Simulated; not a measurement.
# Ga(1−x)Al(x)N (wurtzite start): ε0 along the axis against x, fitted and tested on a withheld row

System: Ga(1−x)Al(x)N (wurtzite start). Ordered cells of 8 atoms, one for each x, each relaxed inside the symmetry of its start. From the study “Lattice and modes of Ga(1−x)Al(x)N (wurtzite start)”.

Method: DFT LDA, scalar-relativistic, plane waves, PAW; PAW set soft_1. Settings shared by all rows: cutoff 420 eV, 8×5×5 k-mesh. The PAW files were made for PBE; the program adapts parts of them to the functional of the run, but their partial waves stay those of PBE, an approximation that was not tested in this session.

Levels at the zone centre of the cell, translations apart; modes folded in from the zone edge are among them, so a column need not follow one mode; no LO-TO term but where the field is named. The axis is the Cartesian z axis of the cell.

The table, with one value held back:

```tsv
x	ε0 along the axis
0	10.671
0.25	10.254
0.5	9.936
0.75	?
1	9.510
```

Q: What ε0 along the axis should the row at x = 0.75 hold? Fit a suitable law to the other rows.

**Law.** Alloy properties are written as the straight line between the end members (for lattice constants, Vegard's rule) less a bowing term b x (1 − x). In symbols, y = c0 (1 − x) + c1 x − c2 x (1 − x).

**Fit.** Least squares on 4 rows gives c0 = 10.6686, c1 = 9.51079 and c2 = 0.63382.

```tsv
x	computed	fit	computed − fit
0	10.671	10.6686	0.0024
0.25	10.254	10.2603	-0.0063
0.5	9.936	9.9312	0.0048
1	9.510	9.5108	-0.0008
```

The bowing parameter is b = c2 = 0.634; at x = 0.5 it moves the value by -1.6 % from the straight line.

**Prediction.** At x = 0.75 the law predicts 9.6814. The computed value is 9.679, 0.0024 below the prediction (under 0.1 % of it). The row lies between fitted rows, so this is an interpolation.

Wall times in the study that this comes from, which may hold more runs than are used here (LDA, 8 atoms, k-mesh 8×5×5, cutoff 420 eV), all on 4 threads of Arm Neoverse V1, shared host:

| run | formula | runs | wall time |
| --- | --- | --- | --- |
| cell relaxation | GaN | 2 | 11 to 37 s each |
| DFPT phonons | GaN | 1 | 3.1 min |
| cell relaxation | AlN | 2 | 4.8 to 18 s each |
| DFPT phonons | AlN | 1 | 56 s |
| cell relaxation | AlGaN2 | 2 | 16 to 43 s each |
| DFPT phonons | AlGaN2 | 1 | 2.9 min |
| cell relaxation | AlGa3N4 | 2 | 15 to 48 s each |
| DFPT phonons | AlGa3N4 | 1 | 6.1 min |
| cell relaxation | Al3GaN4 | 2 | 13 to 35 s each |
| DFPT phonons | Al3GaN4 | 1 | 3.2 min |

[Logs are printed without paths, hosts, clocks, repeated set-up lines and the standing remarks that a program may print on its own settings, such as how far it seeks lower states.]

[Hosts, paths, dates, database ids (printed as entryN), source tags and the programs' standing remarks are cut or masked in the printed files.]
